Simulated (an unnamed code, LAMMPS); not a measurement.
# Liquid 46P2O5-23Na2O-23ZnO-8NiO (mol %) at 1800 K (59 atoms): cost and accuracy of settings, part 2 of 3

One fixed geometry of liquid 46P2O5-23Na2O-23ZnO-8NiO (mol %) at 1800 K (59 atoms) is solved on a ladder of settings. A setting counts as converged where the r.m.s. difference of forces stays under 1 % of the r.m.s. force.

unnamed code; Kohn-Sham DFT, PBE, PAW (set soft_2), plane waves.

The cell: 12 P, 6 Na, 3 Zn, 1 Ni and 37 O. The starting topology of bonds comes from the classical model. Without a Hubbard term or exact exchange, open shells on Ni are likely too delocalised.

So far. Step 3 (Plane-wave single point): The r.m.s. force component of 2.5 eV/Å and the pressure of 3.2 GPa set the scale for the differences below.

## 4. Cutoff 600 eV

A higher cutoff tests whether the basis of the reference is converged. It goes from 420 to 600 eV.

File input.yaml:

```yaml
crystal:
  lattice:
    - [9.2782, 0.0, 0.0]
    - [0.0, 9.2782, 0.0]
    - [0.0, 0.0, 9.2782]
  atoms:
    [... the 59 atom lines of step 3 ...]
magnetization:
  spin_polarized: true
kpoints:
  mp_grid: { grid: [2, 2, 2] }
hamiltonian:
  xc: pbe
scf:
  occupations: { method: fermi_dirac, width: 0.025 }
output:
  forces: true
  stress: true
  populations: intrinsic
  dos:
    method: { smearing: { sigma: 0.1 } }
    de: 0.1
    projected: { site_lists: { Na: [Na], Ni: [Ni], O: [O], P: [P], Zn: [Zn] } }
  eigenvalues: true
basis:
  ecutwfc: "600 eV"
```

Run with:

```
$ dft run input.yaml --threads 4 --pin off --max-ram 8192MiB --backend cpu --events-out ev --progress --plain --runs-dir out
```

Numbers of over 12 decimals in the logs are rounded to 6 here.

The log of the run:

```text
[...]
Crystal: 59 atoms, lattice volume = 798.714 Å³
Basis set: ecut = 600 eV, 26745 PW (Γ), exchange–correlation on 150×150×150 points (8 copies of the dense FFT grid, shifted against one another)
Bands: 255, of which v1, the nominal top of the filled ones, is band 195 counted from 1 (194 counted from 0)
Symmetry: 1 space group operations
[...]
k-points: 8
[...]
Starting moments: Σ|m| = 2 μB on 1 of 59 sites
[...]
SCF iter   1: F=—  HF=-54834.998064 eV  |F-HF|=—  |Δ(HF+E_count)|=         —  Δρ=1.04e-1 (↑1.04e-1 ↓6.17e-2)  dr2=2.21e2  dr2_m=7.86e0  M=-0.019 μB ∫|m|=0.113 μB  β_m=0.30  ethr=3.10e-3  ⟨swp⟩=6.0  Hψ=17542  notcnv=0  defer=718
[...]
SCF iter   3: F=—  HF=-54791.309588 eV  |F-HF|=—  |Δ(HF+E_count)|=    1.11e1  Δρ=2.50e-2 (↑2.50e-2 ↓2.07e-2)  dr2=2.03e1  dr2_m=2.50e-1  M=-1.575 μB ∫|m|=1.600 μB  β_m=0.48  ethr=3.10e-3  ⟨swp⟩=2.6  Hψ=7639  notcnv=0  defer=853
[...]
SCF iter  21: F=—  HF=-54785.353055 eV  |F-HF|=—  |Δ(HF+E_count)|=   1.49e-9  Δρ=9.25e-7 (↑9.25e-7 ↓3.19e-7)  dr2=7.75e-9  dr2_m=1.33e-9  M=-2.000 μB ∫|m|=2.073 μB  β_m=0.86  ethr=1.35e-11  ⟨swp⟩=2.4  Hψ=7264  notcnv=0  defer=849
SCF iter  22: F=-54785.353055 eV  HF=-54785.353055 eV  |F-HF|=4.36e-8  |Δ(HF+E_count)|=   4.11e-9  Δρ=2.21e-6 (↑2.21e-6 ↓2.74e-7)  dr2=5.08e-8  dr2_m=8.14e-9  M=-2.000 μB ∫|m|=2.073 μB  ethr=1.99e-12  ⟨swp⟩=17.8  Hψ=30448  notcnv=0
SCF 1 converged in 22 iterations: F = -54785.353055 eV  dr2 = 5.08e-8
[...]
SCF converged after 22 iterations
Magnetization: -1.9999 μB (194.0000 up, 196.0000 down)
Absolute magnetization: 2.0719 μB (∫|ρ↑−ρ↓|, with the PAW one-centre terms)
[...]
Per-site moments (μB) at R_I (Å): [(-4.499183212814593e-6, 0.567426), (-0.000330074, 0.599202), (7.673846557283793e-6, 0.609206), (0.000229687, 0.614973), (0.000566868, 0.600562), [...]
Free energy (F): -54785.353055 eV
[...]
Internal energy: -54785.335508 eV  (E = F + TS)
E sigma→0 (E₀):  -54785.344281 eV
Entropy (-TS):   -0.017547 eV (-0.297 meV/atom)
Fermi energy:    4.820465 eV
[...]
Σ components = -54785.353055   (vs F -54785.353055, Δ=0.00e0)
--- Forces (eV/Å), atoms counted from 1 ---
  atom   1  P      7.13253804     6.31461214    -5.44514551
  atom   2  P      5.62892505    -1.61905424     0.20195287
  atom   3  P      5.14831943    -0.36348501    -3.28547902
  atom   4  P     -5.91892293     0.05667187    -1.41623532
[...]
atom  59  O     -0.34245223    -0.07415282    -0.60419084
  max |Σ_I F_I| component: 9.50e-6 eV/Å
--- Stress (GPa, compression-positive) ---
        3.760488      -1.266933      -2.795508
       -1.266937       2.223009      -1.366475
       -2.795511      -1.366469       3.549872
  P = ⅓ Tr σ = 3.1778 GPa (31.778 kbar)
--- Band table (eV; the first three rows and the last of 16) ---
[...]
--- intrinsic populations: 59 sites ---
  site symbol       q [e]    m [muB]
     0      P      2.8535     0.0003
     1      P      2.8709    -0.0004
     2      P      2.8670     0.0001
[...]
58      O      7.0430    -0.0011
  spilling = 0.000000 (of n_electrons = 390.000000)
```

Elapsed: 6.9 min, on 4 threads of Arm Neoverse V2, shared host; peak memory 5.8 GiB; 27 min of CPU time.

The program notes that it cut back its work space to fit the memory limit.

Forces differ from the reference by 1.2 meV/Å r.m.s., 0.046 % of their size, well within a tolerance of 1 %; the energy by -4.3 meV/atom. It took 6.9 min and 22 cycles; the reference's time can't be set against it, since the two runs asked for unlike analyses.

## 5. Dispersion D3(BJ)+ATM

Semilocal functionals miss long-range dispersion, so a term for it is added. Such a term doesn't depend on the density, so the levels stay.

This step: Kohn-Sham DFT, PBE+D3(BJ) with three-body term, PAW (set soft_2), plane waves (unnamed code).

input.yaml, the sections that differ from step 4:

```yaml
hamiltonian:
  xc: pbe
  dispersion: d3bjatm
output:
  forces: true
  stress: true
  populations: true
  dos:
    method: { smearing: { sigma: 0.15 } }
    de: 0.1
    projected: { site_lists: { Na: [Na], Ni: [Ni], O: [O], P: [P], Zn: [Zn] } }
  eigenvalues: true
# crystal, magnetization, kpoints, scf: as in step 4
# basis: removed
```

The log of the run:

```text
[...]
Crystal: 59 atoms, lattice volume = 798.714 Å³
Basis set: ecut = 420 eV, 15515 PW (Γ), exchange–correlation on 128×128×128 points (8 copies of the dense FFT grid, shifted against one another)
Bands: 255, of which v1, the nominal top of the filled ones, is band 195 counted from 1 (194 counted from 0)
Symmetry: 1 space group operations
[...]
k-points: 8
[...]
Starting moments: Σ|m| = 2 μB on 1 of 59 sites
[...]
SCF iter   1: F=—  HF=-54842.566385 eV  |F-HF|=—  |Δ(HF+E_count)|=         —  Δρ=1.04e-1 (↑1.04e-1 ↓6.15e-2)  dr2=2.21e2  dr2_m=7.86e0  M=-0.019 μB ∫|m|=0.122 μB  β_m=0.30  ethr=3.10e-3  ⟨swp⟩=6.5  Hψ=18203  notcnv=0  defer=508
[...]
SCF iter   3: F=—  HF=-54799.414138 eV  |F-HF|=—  |Δ(HF+E_count)|=         —  Δρ=2.76e-2 (↑2.76e-2 ↓2.10e-2)  dr2=2.28e1  dr2_m=3.82e-1  M=-1.433 μB ∫|m|=1.477 μB  β_m=0.32  ethr=3.10e-3  ⟨swp⟩=2.6  Hψ=7638  notcnv=0  defer=853
[...]
SCF iter  22: F=—  HF=-54793.429276 eV  |F-HF|=—  |Δ(HF+E_count)|=   4.15e-9  Δρ=3.32e-6 (↑3.32e-6 ↓1.53e-7)  dr2=1.25e-7  dr2_m=1.99e-8  M=-2.000 μB ∫|m|=2.095 μB  β_m=0.84  ethr=3.66e-12  ⟨swp⟩=2.8  Hψ=7274  notcnv=0  defer=868
SCF iter  23: F=-54793.429276 eV  HF=-54793.429276 eV  |F-HF|=2.08e-8  |Δ(HF+E_count)|=   1.54e-9  Δρ=1.68e-6 (↑1.68e-6 ↓1.94e-7)  dr2=2.45e-8  dr2_m=4.96e-9  M=-2.000 μB ∫|m|=2.095 μB  ethr=3.66e-12  ⟨swp⟩=17.2  Hψ=27527  notcnv=0
SCF 1 converged in 23 iterations: F = -54793.429276 eV  dr2 = 2.45e-8
[...]
SCF converged after 23 iterations
Magnetization: -1.9999 μB (194.0000 up, 196.0000 down)
Absolute magnetization: 2.0945 μB (∫|ρ↑−ρ↓|, with the PAW one-centre terms)
[...]
Per-site moments (μB) at R_I (Å): [(-4.429654957951811e-6, 0.567426), (-0.000329918, 0.599202), (7.542715880192275e-6, 0.609206), (0.000226933, 0.614973), (0.000566306, 0.600562), [...]
Free energy (F): -54793.429276 eV
[...]
Internal energy: -54793.411724 eV  (E = F + TS)
E sigma→0 (E₀):  -54793.420500 eV
Entropy (-TS):   -0.017552 eV (-0.297 meV/atom)
Fermi energy:    4.820281 eV
[...]
Σ components = -54793.429276   (vs F -54793.429276, Δ=0.00e0)
--- Forces (eV/Å), atoms counted from 1 ---
  atom   1  P      7.12523077     6.30942446    -5.45374305
  atom   2  P      5.64025968    -1.63205074     0.19648457
  atom   3  P      5.16173025    -0.33937912    -3.28884391
  atom   4  P     -5.94554912     0.06713509    -1.41929851
[...]
atom  59  O     -0.33968400    -0.08503764    -0.60610127
  max |Σ_I F_I| component: 8.82e-5 eV/Å
--- Stress (GPa, compression-positive) ---
        2.116878      -1.247055      -2.768980
       -1.247059       0.560351      -1.344691
       -2.768980      -1.344684       1.924916
  P = ⅓ Tr σ = 1.5340 GPa (15.340 kbar)
--- Band table (eV; the first three rows and the last of 16) ---
[...]
--- Löwdin populations: 59 sites ---
  site symbol       q [e]    m [muB]
     0      P      2.8223     0.0003
     1      P      2.8395    -0.0004
     2      P      2.8357     0.0001
[...]
58      O      6.9146    -0.0011
  spilling = 0.013632 (of n_electrons = 390.000000)
```

Run time: 4 min. Hardware: 4 threads; peak memory 5.1 GiB.

Forces differ from the reference by 12 meV/Å r.m.s., 0.47 % of their size; the pressure by -1.6 GPa.

## 6. Cutoff 200 eV

The basis is cut, and this run measures the price in accuracy. It goes from 420 to 200 eV.

This step: Kohn-Sham DFT, PBE, PAW (set soft_2), plane waves (unnamed code).

Edit input.yaml of step 5 so:

```diff
@@ -13,3 +13,2 @@
   xc: pbe
-  dispersion: d3bjatm
 scf:
@@ -21,3 +20,3 @@
   dos:
-    method: { smearing: { sigma: 0.15 } }
+    method: { smearing: { sigma: 0.1 } }
     de: 0.1
@@ -25 +24,3 @@
   eigenvalues: true
+basis:
+  ecutwfc: "200 eV"
```

The log of the run:

```text
Warning: basis.ecutwfc = 200 eV is below the records' recommended 420 eV, and the density's cutoff is lower with it unless basis.ecutrho_ratio is high enough to keep the records' density cutoff: compare with a run at a higher cutoff
[...]
Crystal: 59 atoms, lattice volume = 798.714 Å³
Basis set: ecut = 200 eV, 5137 PW (Γ), exchange–correlation on 90×90×90 points (8 copies of the dense FFT grid, shifted against one another)
Bands: 255, of which v1, the nominal top of the filled ones, is band 195 counted from 1 (194 counted from 0)
Symmetry: 1 space group operations
[...]
k-points: 8
[...]
Starting moments: Σ|m| = 2 μB on 1 of 59 sites
[...]
SCF iter   1: F=—  HF=-54510.521942 eV  |F-HF|=—  |Δ(HF+E_count)|=         —  Δρ=1.03e-1 (↑1.03e-1 ↓7.37e-2)  dr2=2.51e2  dr2_m=7.90e0  M=-0.021 μB ∫|m|=0.123 μB  β_m=0.30  ethr=3.10e-3  ⟨swp⟩=6.4  Hψ=18005  notcnv=0  defer=275
[...]
spin=Collinear: Kerker preconditioning applied to the charge; magnetization (m = ρ↑ − ρ↓) channel mixes plain (no charge-response kernel on spin).
SCF iter   2: F=—  HF=-54498.773345 eV  |F-HF|=—  |Δ(HF+E_count)|=    1.17e1  Δρ=6.25e-2 (↑6.25e-2 ↓5.10e-2)  dr2=1.00e2  dr2_m=2.50e0  M=-0.315 μB ∫|m|=0.517 μB  β_m=0.44  ethr=3.10e-3  ⟨swp⟩=2.4  Hψ=7971  notcnv=0  defer=820
[...]
SCF iter  34: F=-54473.878920 eV  HF=-54473.878920 eV  |F-HF|=3.34e-8  |Δ(HF+E_count)|=  5.82e-11  Δρ=2.11e-6 (↑2.11e-6 ↓2.39e-7)  dr2=4.03e-8  dr2_m=7.87e-9  M=-2.000 μB ∫|m|=2.606 μB  ethr=1.92e-12  ⟨swp⟩=16.7  Hψ=26651  notcnv=0
SCF 1 converged in 34 iterations: F = -54473.878920 eV  dr2 = 4.03e-8
[...]
SCF converged after 34 iterations
Magnetization: -2.0000 μB (194.0000 up, 196.0000 down)
Absolute magnetization: 2.6037 μB (∫|ρ↑−ρ↓|, with the PAW one-centre terms)
[...]
Per-site moments (μB) at R_I (Å): [(-1.0540009203273955e-5, 0.567426), (-0.000255292, 0.599202), (2.403723555362064e-5, 0.609206), (0.000109552, 0.614973), (0.00095209, 0.600562), [...]
Free energy (F): -54473.878920 eV
[...]
Internal energy: -54473.848375 eV  (E = F + TS)
E sigma→0 (E₀):  -54473.863648 eV
Entropy (-TS):   -0.030545 eV (-0.518 meV/atom)
Fermi energy:    4.704757 eV
[...]
--- Forces (eV/Å), atoms counted from 1 ---
  atom   1  P      5.40997679     6.15751507    -3.28248150
  atom   2  P      4.45279873    -2.97564658     0.35606553
  atom   3  P      4.58756267    -1.32584606    -2.68586187
  atom   4  P     -5.02370741    -0.95763836    -1.72546080
  atom   5  P     -2.10093426    -3.11082993     5.39789965
  atom   6  P     -2.52505290    -4.26714551    -3.75887115
  atom   7  P      1.70500761     2.54406861     8.19585271
  atom   8  P     -2.84620929     0.44351420     1.74639391
  atom   9  P      0.09103368    -4.01847580    -4.58495664
  atom  10  P     -1.38410117     3.81781933    -4.72850051
  atom  11  P     -2.34781620    -0.77372378    -3.12607113
  atom  12  P      0.64428145    -1.22145857     3.98242971
  atom  13  Na    -0.08199198     0.69286644    -0.56680540
  atom  14  Na    -1.50920815     0.48158349     1.58709564
[...]
atom  58  O      1.41337435     0.39127622    -0.07481934
  atom  59  O     -0.62060663    -0.33686519    -0.75110642
  max |Σ_I F_I| component: 4.45e-3 eV/Å
--- Stress (GPa, compression-positive) ---
        3.142570      -1.006548      -3.023543
       -1.006550       2.221414      -1.500243
       -3.023545      -1.500235       3.872287
  P = ⅓ Tr σ = 3.0788 GPa (30.788 kbar)
--- Band table (eV; the first three rows and the last of 16) ---
[...]
--- Löwdin populations: 59 sites ---
  site symbol       q [e]    m [muB]
     0      P      2.7530     0.0003
     1      P      2.7804    -0.0002
     2      P      2.7724     0.0002
[...]
58      O      6.9590    -0.0009
  spilling = 0.012132 (of n_electrons = 390.000000)
```

Elapsed: 2.2 min, on 4 threads; peak memory 2.1 GiB; 8.5 min of CPU time.

The program notes that the cutoff lies under the one recommended for these potentials.

Forces differ from the reference by 681 meV/Å r.m.s., 27 % of their size, far over a tolerance of 1 %; the energy by +5275 meV/atom and the pressure by -0.088 GPa. The setting is coarser than the default on purpose.

## 7. Γ point alone

Dropping to Γ tests how far the cell itself samples the zone.

Edit input.yaml of step 6 so:

```diff
@@ -10,3 +10,3 @@
 kpoints:
-  mp_grid: { grid: [2, 2, 2] }
+  mp_grid: { grid: [1, 1, 1] }
 hamiltonian:
@@ -24,3 +24 @@
   eigenvalues: true
-basis:
-  ecutwfc: "200 eV"
```

The log of the run:

```text
[...]
Crystal: 59 atoms, lattice volume = 798.714 Å³
Basis set: ecut = 420 eV, 15515 PW (Γ), exchange–correlation on 128×128×128 points (8 copies of the dense FFT grid, shifted against one another)
Bands: 255, of which v1, the nominal top of the filled ones, is band 195 counted from 1 (194 counted from 0)
Symmetry: 1 space group operations
[...]
k-points: 1
[...]
Starting moments: Σ|m| = 2 μB on 1 of 59 sites
[...]
SCF iter   1: F=—  HF=-54834.076048 eV  |F-HF|=—  |Δ(HF+E_count)|=         —  Δρ=1.04e-1 (↑1.04e-1 ↓6.16e-2)  dr2=2.24e2  dr2_m=7.86e0  M=-0.067 μB ∫|m|=0.170 μB  β_m=0.30  ethr=3.10e-3  ⟨swp⟩=6.5  Hψ=2274  notcnv=0  defer=59
[...]
SCF iter  24: F=-54784.850137 eV  HF=-54784.850137 eV  |F-HF|=6.88e-9  |Δ(HF+E_count)|=   1.86e-9  Δρ=8.77e-7 (↑8.77e-7 ↓1.64e-7)  dr2=8.44e-9  dr2_m=1.40e-9  M=-2.000 μB ∫|m|=2.094 μB  ethr=7.65e-12  ⟨swp⟩=17.5  Hψ=3249  notcnv=0
SCF 1 converged in 24 iterations: F = -54784.850137 eV  dr2 = 8.44e-9
[...]
SCF converged after 24 iterations
Magnetization: -1.9999 μB (194.0000 up, 196.0000 down)
Absolute magnetization: 2.0933 μB (∫|ρ↑−ρ↓|, with the PAW one-centre terms)
[...]
Per-site moments (μB) at R_I (Å): [(5.437539362403545e-6, 0.567426), (-0.000380426, 0.599202), (9.89216005911648e-6, 0.609206), (0.000363265, 0.614973), (0.000539638, 0.600562), [...]
Free energy (F): -54784.850137 eV
[...]
Internal energy: -54784.830491 eV  (E = F + TS)
E sigma→0 (E₀):  -54784.840314 eV
Entropy (-TS):   -0.019647 eV (-0.333 meV/atom)
Fermi energy:    4.849711 eV
[...]
--- Forces (eV/Å), atoms counted from 1 ---
  atom   1  P      7.17334471     6.32664715    -5.45876405
  atom   2  P      5.66933817    -1.64964266     0.20320262
  atom   3  P      5.14756276    -0.39232787    -3.26663563
  atom   4  P     -5.93673125     0.06799948    -1.41804746
  atom   5  P     -2.61572898    -4.04233665     7.40723614
  atom   6  P     -2.41291176    -5.45420071    -4.75344064
  atom   7  P      1.53100923     2.45103503     9.94941098
  atom   8  P     -3.98742020    -0.63196270     1.26677590
  atom   9  P      0.85032341    -5.00176321    -4.04686727
  atom  10  P     -1.32658536     4.18176979    -5.52846288
  atom  11  P     -1.56343217    -0.18758085    -2.90911965
  atom  12  P     -0.47378903    -1.24983511     4.27413515
  atom  13  Na    -0.18408368     0.66630746    -0.53731578
  atom  14  Na    -1.46456178     0.37562419     1.60286975
[...]
atom  58  O      1.75944976     0.46995710    -0.33138487
  atom  59  O     -0.36524705    -0.07234906    -0.64438763
  max |Σ_I F_I| component: 6.19e-5 eV/Å
--- Stress (GPa, compression-positive) ---
        3.725440      -1.301227      -2.789846
       -1.301231       2.158709      -1.363733
       -2.789846      -1.363725       3.513105
  P = ⅓ Tr σ = 3.1324 GPa (31.324 kbar)
--- Band table (eV) ---
[...]
--- Löwdin populations: 59 sites ---
  site symbol       q [e]    m [muB]
     0      P      2.8219     0.0002
     1      P      2.8384    -0.0004
     2      P      2.8348     0.0002
[...]
58      O      6.9172    -0.0007
  spilling = 0.013651 (of n_electrons = 390.000000)
```

Run time: 29 s. Hardware: 4 threads; peak memory 1.5 GiB; 1.9 min of CPU time.

The program notes that the stability of the SCF solution was not settled.

Forces differ from the reference by 21 meV/Å r.m.s., 0.84 % of their size, within a tolerance of 1 %; the energy by +4.2 meV/atom and the pressure by -0.035 GPa. The setting is coarser than the default on purpose.

## 8. Cost against change

Each row is set against the plane-wave reference (Kohn-Sham DFT, PBE, PAW (set soft_2), plane waves; r.m.s. force component 2.53 eV/Å). Energies are set beside the reference only for runs with its functional, potentials and electron count. The program adds a Pulay correction for the finite basis to its stress, so pressure follows the cutoff otherwise than in a code without one. Times are for 4 threads of Arm Neoverse V2, shared host. The reference's time includes ELF and grids, which some other runs skip.

```csv
run,"Δ force, r.m.s. (meV/Å)",share of r.m.s. force (%),Δ energy (meV/atom),Δ pressure (GPa),cycles,time,host memory (GiB),moment (μB)
reference,-,-,-,-,23,4 min,5.1,-2.0
cutoff 600 eV,1.18,0.0464,-4.31,0.0108,22,6.9 min,5.8,-2.0
dispersion D3(BJ)+ATM,12.0,0.474,-,-1.63,23,4 min,5.1,-2.0
cutoff 200 eV,681,26.9,5275,-0.0883,34,2.2 min,2.1,-2.0
Γ point alone,21.3,0.840,4.21,-0.0346,24,29 s,1.5,-2.0
```

(Continued in part 3 of 3.)

[Logs are printed without paths, hosts, clocks, repeated set-up lines and the standing remarks that a program may print on its own settings, such as how far it seeks lower states.]

[Hosts, paths, dates, database ids (printed as entryN), source tags and the programs' standing remarks are cut or masked in the printed files.]
